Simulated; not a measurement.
# Random wurtzite alloy of AlN and GaN (72 atoms) in motion, part 2 of 2

Wanted: a short trajectory of random wurtzite alloy of AlN and GaN (72 atoms) with its pair distributions.

Kohn-Sham DFT, revPBE, PAW (set soft_2), plane waves.

The cell: 22 Ga, 36 N and 14 Al. The host structure and its lattice constant were typed by rule, without a check against the phase diagram. Sampling is at Γ alone, for a cell whose shortest periodic width is 8 Å.

So far. Step 2 (Dynamics at 300 K): Over the second half of 378 fs the temperature averages 302 K with swings of 24 K r.m.s. The conserved energy stays within 0.058 meV/atom, peak to peak. From first frame to last N has the largest mean square displacement, 0.013 Å² at the end; the farthest move is 0.20 Å. Over this window the atoms only vibrate about their places. The run spans 0.38 ps, too short for its means to be equilibrium values.

### Step 3. Structure statistics late in the run

The g(r) is a mean over the second half; what follows it is taken at the last frame.

Density 5.05 g/cm³, 11.03 Å³ an atom.

Mean of 14 frames. g(r), total and by pair (bins of 0.2 Å):

```csv
r (Å),total,N-N,N-Ga,N-Al,Ga-Ga,Ga-Al,Al-Al
1.70,0.02,0.00,0.00,0.09,0.00,0.00,0.00
1.90,4.27,0.00,7.89,9.58,0.00,0.00,0.00
2.10,0.43,0.00,1.36,0.11,0.00,0.00,0.00
2.30,0.00,0.00,0.00,0.00,0.00,0.00,0.00
2.50,0.00,0.00,0.00,0.00,0.00,0.00,0.00
2.70,0.00,0.00,0.00,0.00,0.00,0.00,0.00
2.90,0.13,0.42,0.01,0.05,0.02,0.06,0.21
3.10,4.30,7.52,0.57,0.52,8.34,8.54,9.25
3.30,1.31,2.68,0.29,0.31,2.23,1.98,1.43
3.50,0.26,0.02,0.50,0.50,0.00,0.00,0.00
3.70,2.38,0.00,4.75,4.80,0.00,0.00,0.00
3.90,0.25,0.00,0.51,0.47,0.00,0.00,0.00
4.10,0.00,0.00,0.00,0.00,0.00,0.00,0.00
4.30,0.56,0.74,0.40,0.53,0.51,0.65,0.58
4.50,2.00,1.83,2.10,1.99,2.05,2.13,1.80
4.70,0.44,0.09,0.76,0.93,0.01,0.01,0.06
4.90,1.31,0.07,2.63,2.44,0.02,0.05,0.07
5.10,0.32,0.53,0.07,0.11,0.64,0.53,0.58
5.30,0.54,1.27,0.00,0.00,0.73,1.06,0.77
5.50,2.08,3.84,0.02,0.01,4.09,4.98,3.37
5.70,0.69,0.29,1.24,1.14,0.03,0.06,0.07
5.90,1.44,1.38,1.44,1.53,1.42,1.34,1.59
6.10,1.01,1.59,0.45,0.46,1.63,1.41,1.64
6.30,1.11,1.05,1.08,1.08,1.27,1.23,1.12
6.50,1.04,0.20,2.04,1.80,0.04,0.10,0.17
6.70,1.09,0.00,2.08,2.33,0.00,0.00,0.00
6.90,0.50,0.57,0.53,0.45,0.37,0.47,0.35
7.10,1.26,1.46,0.96,0.97,1.65,1.75,1.55
```

Bonds by pair of elements; cutoffs follow the first minimum of g(r), held within bounds set by covalent radii, and pairs that aren't listed don't count as bonded:

```
pair A-B  cutoff (Å)  bonds  mean length (Å)  spread (Å)  shortest (Å)  B about A  A about B
    N-Ga        2.43     88             1.96       0.048          1.86       2.44          4
    N-Al        2.38     56             1.89       0.047           1.8       1.56          4
```

How many atoms have how many bonded neighbours:

```
element  mean   4
     Al     4  14
     Ga     4  22
      N     4  36
```

Bond angles, per cent of each kind in bins of 5°:

```
angle (°)  N-Ga-N  Al-N-Ga  N-Al-N  Ga-N-Ga  Al-N-Al
   95–100     0.0      0.0     1.2      0.0      0.0
  100–105     6.8      6.9     9.5     18.5      3.0
  105–110    55.3     51.0    42.9     58.0     21.2
  110–115    33.3     38.2    45.2     22.2     63.6
  115–120     4.5      3.9     1.2      1.2     12.1
```

Bond angles (no mean is given where the spread exceeds 20°):

```csv
angle,count,mean (°),spread (°)
N-Ga-N,132,109,3.1
Al-N-Ga,102,110,3.2
N-Al-N,84,109,3.4
Ga-N-Ga,81,108,3
Al-N-Al,33,112,2.9
```

Rings of the network by King's shortest-path rule, up to 12 atoms, one path for each pair of neighbours; H, halogens, alkali and alkaline-earth atoms are left out, and the last column divides by all other atoms, bonded or not:

```
ring size (atoms)  rings  per network atom
                6    142              1.97
```

For some of the pairs, g(r) has its first main peak near 3.14 Å (N-N), 1.95 Å (N-Ga), 1.89 Å (N-Al), 3.16 Å (Ga-Ga), 3.14 Å (Ga-Al) and 3.14 Å (Al-Al). Counting bonds as in the table, all Al atoms have 4, all Ga atoms have 4 and all N atoms have 4 bonded neighbours. The N-Ga-N angle averages 109° with a spread of 3°. All rings counted have 6 atoms.

### Step 4. Single point at the last frame

The last frame is solved once more, with the analyses that the dynamics left out.

The input, input.yaml:

```yaml
crystal:
  lattice:
    - [9.4773, 0.0, 0.0]
    - [-4.73865, 8.20758, 0.0]
    - [0.0, 0.0, 10.2122]
  atoms:
    - { symbol: Ga, position: [0.00345, 0.00285, 0.99382] }
    - { symbol: "N", position: [0.11282, 0.22404, 0.06085] }
    - { symbol: Al, position: [0.09862, 0.21699, 0.25306] }
    - { symbol: "N", position: [0.00584, 0.00302, 0.30426] }
    [... 62 atom lines left out ...]
    - { symbol: Ga, position: [0.77248, 0.8826, 0.24746] }
    - { symbol: "N", position: [0.65557, 0.64434, 0.31297] }
    - { symbol: Al, position: [0.67006, 0.66228, 0.50524] }
    - { symbol: "N", position: [0.78074, 0.88398, 0.55957] }
    - { symbol: Ga, position: [0.77114, 0.8825, 0.74785] }
    - { symbol: "N", position: [0.67137, 0.65788, 0.8093] }
kpoints:
  mp_grid: { grid: [1, 1, 1] }
hamiltonian:
  xc: revpbe
scf:
  occupations: { method: fermi_dirac, width: 0.025 }
output:
  forces: true
  stress: true
  populations: true
  dos:
    method: { smearing: { sigma: 0.1 } }
    de: 0.1
    projected: { site_lists: { Al: [Al], Ga: [Ga], "N": ["N"] } }
  eigenvalues: true
  write_density: true
  write_potential: true
  volumetric_format: npy
  elf: true
```

Run with:

```console
$ dft run input.yaml --threads 4 --pin off --max-ram 8192MiB --backend cpu --events-out ev --progress --plain --runs-dir out
```

Numbers of over 12 decimals in the logs are rounded to 6 here.

The log of the run:

```text
[...]
Crystal: 72 atoms, lattice volume = 794.363 Å³
Basis set: ecut = 420 eV, 15467 PW (Γ), exchange–correlation on 128×128×144 points (8 copies of the dense FFT grid, shifted against one another)
Bands: 326, of which v1, the nominal top of the filled ones, is band 254 counted from 1 (253 counted from 0)
Symmetry: 1 space group operations
[...]
k-points: 1
[...]
SCF iter   1: F=—  HF=-104780.228209 eV  |F-HF|=—  |Δ(HF+E_count)|=         —  Δρ=6.39e-3  dr2=3.14e-1  ethr=1.77e-3  ⟨swp⟩=6.0  Hψ=1272  notcnv=0  defer=8
[...]
SCF iter   9: F=-104780.163891 eV  HF=-104780.163891 eV  |F-HF|=1.94e-8  |Δ(HF+E_count)|=   7.35e-8  Δρ=1.52e-6  dr2=1.52e-8  ethr=1.97e-11  ⟨swp⟩=17.0  Hψ=2863  notcnv=0
SCF 1 converged in 9 iterations: F = -104780.163891 eV  dr2 = 1.52e-8
[...]
SCF converged after 9 iterations
Free energy (F): -104780.163891 eV
[...]
Internal energy: -104780.163891 eV  (E = F + TS)
E sigma→0 (E₀):  -104780.163891 eV
Fermi energy:    10.263127 eV
[...]
--- Forces (eV/Å), atoms counted from 1 ---
  atom   1  Ga    -0.04496122    -0.26683190     0.62330580
  atom   2  N     -0.05732194    -0.47041103     0.88460141
  atom   3  Al     2.50971767     0.55206004    -1.33582153
  atom   4  N     -0.50336612    -0.78781653     0.33083998
  atom   5  Ga     0.05854323    -0.20982685     0.36928314
  atom   6  N     -0.26162412    -0.69296163    -0.20183991
  atom   7  Al     0.89758160     0.59486893     0.44030873
  atom   8  N      0.11689751    -0.56573170     0.35596407
  atom   9  Ga    -0.29010146     1.49605866    -1.24530430
  atom  10  N      0.37783280    -0.85776157     1.39675173
  atom  11  Ga     0.53582201     0.51026666    -0.87067216
  atom  12  N     -1.23417913     0.51195882    -0.25863876
  atom  13  Ga    -0.35551698     1.31156435     0.03819022
  atom  14  N     -0.67824212    -0.23402939     0.01649545
[...]
atom  71  Ga     0.29080692     0.63770901     0.36260554
  atom  72  N     -1.17629303     0.75754351     0.02646285
  max |Σ_I F_I| component: 7.73e-5 eV/Å
--- Stress (GPa, compression-positive) ---
        9.073358      -0.069605      -0.141632
       -0.069607       9.522758       0.013909
       -0.141629       0.013891       7.812808
  P = ⅓ Tr σ = 8.8030 GPa (88.030 kbar)
--- Band table (eV) ---
[...]
--- Löwdin populations: 72 sites ---
  site symbol       q [e]
     0     Ga     12.2228
     1      N      5.9026
     2     Al      1.8438
[...]
71      N      5.8457
  spilling = 0.003464 (of n_electrons = 508.000000)
```

The job ended after 10 s (4 threads of Arm Neoverse V2, shared host; peak memory 1.1 GiB).

The run gave:

```
free energy                                      : -104780.1639 eV
free energy per atom                             : -1455.2801 eV/atom
SCF cycles                                       : 9
pressure                                         : 8.803 GPa
r.m.s. force component                           : 0.7627 eV/Å
longest force                                    : 2.896 eV/Å
Fermi energy                                     : 10.26 eV
gap (highest filled to lowest empty level) : 2.593 eV
spilling of the projection                       : 0.003464
```

Length of the force by element:

```
element  coordination  atoms  mean length of the force (eV/Å)  spread  least  most
     Al           all     14                             1.33   0.543  0.507  2.90
     Ga           all     22                             1.10   0.417  0.429  1.97
      N           all     36                             1.25   0.529  0.393  2.52
```

Löwdin charges by element (they lack the spilled electrons, 0.024 e an atom on average):

| element | coordination | atoms | mean charge (e) | spread | least | most |
| --- | --- | --- | --- | --- | --- | --- |
| Al | all | 14 | 1.15 | 0.0122 | 1.13 | 1.17 |
| Ga | all | 22 | 0.783 | 0.0115 | 0.761 | 0.806 |
| N | all | 36 | -0.876 | 0.0712 | -1.06 | -0.752 |

Charge against the make-up of the first shell:

```csv
Al neighbours of N,atoms,mean charge (e)
0,6,-0.76
1,10,-0.839
2,15,-0.909
3,4,-0.974
4,1,-1.06
```

States in the cell by windows of 1 eV, zero at the Fermi level; the larger projections on atomic orbitals stand beside the total:

| from (eV) | to (eV) | total | N p | Ga p | Ga s | Al p | N s |
| --- | --- | --- | --- | --- | --- | --- | --- |
| -10 | -9 | 0.0 | 0.0 | 0.0 | 0.0 | 0.0 | 0.0 |
| -9 | -8 | 1.8 | 0.9 | 0.2 | 0.4 | 0.1 | 0.0 |
| -8 | -7 | 11.2 | 6.2 | 0.5 | 3.5 | 0.3 | 0.3 |
| -7 | -6 | 44.6 | 25.9 | 4.3 | 6.5 | 2.4 | 2.4 |
| -6 | -5 | 27.0 | 17.1 | 3.5 | 1.3 | 2.0 | 1.2 |
| -5 | -4 | 17.4 | 12.3 | 1.6 | 0.6 | 0.9 | 0.9 |
| -4 | -3 | 42.6 | 33.8 | 4.4 | 0.4 | 2.6 | 0.4 |
| -3 | -2 | 51.6 | 43.6 | 4.5 | 0.2 | 2.0 | 0.1 |
| -2 | -1 | 19.7 | 17.9 | 0.9 | 0.0 | 0.2 | 0.0 |
| -1 | 1 | 0.0 | 0.0 | 0.0 | 0.0 | 0.0 | 0.0 |
| 1 | 2 | 2.0 | 0.1 | 0.0 | 0.7 | 0.0 | 0.9 |
| 2 | 3 | 0.0 | 0.0 | 0.0 | 0.0 | 0.0 | 0.0 |
| 3 | 4 | 31.8 | 4.4 | 8.6 | 4.8 | 4.5 | 6.4 |
| 4 | 5 | 25.1 | 2.7 | 6.7 | 3.9 | 3.9 | 4.4 |

Between -18 and -10 eV lie 292 more states.

The levels nearest the highest filled one (over half full), pooled over k-points and spins:

```csv
level less the highest filled one (eV),occupation
-0.517,2
-0.361,2
-0.281,2
-0.0836,2
-0.0377,2
0,2
2.59,0
4.51,0
4.65,0
4.70,0
4.73,0
4.78,0
```

Valence density in the ac plane at fractional y = 0.000, with atoms of Ga and N and Al within 0.2 Å of it. It is the smooth field of the valence electrons, not physical close to the nuclei.

Values in e/Å³, 13 rows by 16 columns, each cell a mean:
```
10  1  0  0  0  0  0  0  0  1  9  2  0  0  0  5
 1  0  0  0  1  2  1  0  0  1  2  1  0  0  0  1
 3  1  0  0  2  3  1  0  0  1  3  2  0  0  1  3
 1  0  0  0  0  0  0  0  0  0  0  0  0  0  0  1
 0  0  0  0  0  0  0  0  0  0  0  0  0  0  0  0
 2  0  0  0  1  2  1  0  0  0  2  1  0  0  0  1
22  1  0  0  2 24  4  0  0  1 19 11  0  0  0  9
 1  0  0  0  0  1  1  0  0  0  1  1  0  0  0  1
 3  1  0  0  1  3  1  0  0  1  3  2  0  0  0  2
 2  1  0  0  1  2  1  0  0  1  2  2  0  0  0  2
 0  0  0  0  0  0  0  0  0  0  0  0  0  0  0  0
 0  0  0  0  0  0  0  0  0  0  0  0  0  0  0  0
13  1  0  0  0  0  0  0  0  2 19  3  0  0  0  6
```
Columns run along a (9.5 Å), rows up along c (10.2 Å). Atoms in or near the plane, at fractional coordinates: Ga at (0.00, 0.99), N at (0.01, 0.30), Ga at (0.00, 0.50), N at (0.00, 0.80), Al at (0.33, 0.00), N at (0.34, 0.31), Ga at (0.34, 0.50), N at (0.33, 0.82), Ga at (0.65, 0.00), N at (0.68, 0.31), Ga at (0.67, 0.50), N at (0.67, 0.82).

ELF in the ac plane at fractional y = 0.000, with atoms of Ga and N and Al within 0.2 Å of it. It is the smooth field of the valence electrons, not physical close to the nuclei.

Ten even steps from '0' (0.02) to '9' (0.86), each cell a mean:
```
002233200002332210012233210
222101257753101222332100122
764101599996201468885200367
787313785587312686588412687
288312784388312695278412783
797322588886212588887312697
764211245543111245653111367
211111100101121101101111111
001243210001233210001233200
112566421112466421112566421
113677521112577421112577421
102476310002466310102365310
002233210002233210002222210
222100122222100122222100122
765200367775200367775200357
688512687688411588688411588
179723895178412696278512695
799713898787322488797312588
776311467764222256664211257
211111111111111111111111111
001344210001333110001343200
112566530024665311113676421
112578730027876311113788521
002467610005764200012576310
```
Columns run along a (9.5 Å), rows up along c (10.2 Å). Atoms in or near the plane, at fractional coordinates: Ga at (0.00, 0.99), N at (0.01, 0.30), Ga at (0.00, 0.50), N at (0.00, 0.80), Al at (0.33, 0.00), N at (0.34, 0.31), Ga at (0.34, 0.50), N at (0.33, 0.82), Ga at (0.65, 0.00), N at (0.68, 0.31), Ga at (0.67, 0.50), N at (0.67, 0.82).

Mean Löwdin charges: Al +1.15, Ga +0.78, N -0.88 e (they miss 0.35 % of the electrons, so they add up to more than the cell's charge). The charge on N changes by -0.072 e for each Al neighbour that takes the place of another kind, on average. The largest share in the top eV of filled states is N p (90 % of the projected weight), and in the lowest eV of empty states N s (45 % of the projected weight).

The surroundings of Al3, which bears the longest force, nearest first, numbered as they follow in the input and with coordinates relative to it.

| atom | x | y | z | distance (Å) | bonds | Löwdin charge (e) | Fx | Fy | Fz (eV/Å) |
| --- | --- | --- | --- | --- | --- | --- | --- | --- | --- |
| Al3 | 0.00 | 0.00 | 0.00 | 0.00 | 4 | 1.16 | 2.51 | 0.55 | -1.34 |
| N12 | -1.39 | 0.95 | 0.64 | 1.80 | 4 | -0.85 | -1.23 | 0.51 | -0.26 |
| N4 | 0.13 | -1.76 | 0.52 | 1.84 | 4 | -0.91 | -0.50 | -0.79 | 0.33 |
| N36 | 1.66 | 0.94 | 0.42 | 1.95 | 4 | -0.96 | -0.10 | -0.45 | 1.50 |
| N2 | 0.10 | 0.06 | -1.96 | 1.97 | 4 | -0.90 | -0.06 | -0.47 | 0.88 |
| Ga51 | -3.03 | 0.11 | -0.06 | 3.03 | 4 | 0.79 | -0.20 | 0.79 | 0.03 |
| Ga5 | 0.12 | -1.75 | 2.48 | 3.04 | 4 | 0.79 | 0.06 | -0.21 | 0.37 |
| Ga9 | -1.48 | 0.90 | -2.55 | 3.08 | 4 | 0.79 | -0.29 | 1.50 | -1.25 |

The column of bonds counts only the pairs N-Ga within 2.43 Å, N-Al within 2.38 Å; other neighbours, such as metal atoms beside each other in a compound, aren't counted, and periodic images can show an atom twice.

### Step 5. What came out

| Property | Result |
| --- | --- |
| mean temperature, second half | 302.3 K |
| temperature swing, second half | 24.32 K |
| slope of the conserved energy against time, by least squares | 0.05 meV/atom/ps |
| free energy per atom | -1455.2801 eV/atom |
| density | 5.05 g/cm³ |
| pressure | 8.803 GPa |
| r.m.s. force component | 0.7627 eV/Å |
| gap (highest filled to lowest empty level) | 2.593 eV |
| wall time of the 2 DFT runs | 20 min |

**Reading.** Over the second half of 378 fs the temperature averages 302 K with swings of 24 K r.m.s. The conserved energy stays within 0.058 meV/atom, peak to peak. The run spans 0.38 ps, too short for its means to be equilibrium values. Counting bonds as in the table, all Al atoms have 4, all Ga atoms have 4 and all N atoms have 4 bonded neighbours. Between filled and empty levels lie 2.59 eV at Γ alone; the mesh holds the band edges only if they fold onto it, so the gap at this level can be narrower or closed, while semilocal functionals tend to narrow gaps against experiment.

Caveats: The pressure of 8.8 GPa is that of one thermal frame at a volume set beforehand, without the kinetic term.

[Logs are printed without paths, hosts, clocks, repeated set-up lines and the standing remarks that a program may print on its own settings, such as how far it seeks lower states.]

[Hosts, paths, dates, database ids (printed as entryN), source tags and the programs' standing remarks are cut or masked in the printed files.]
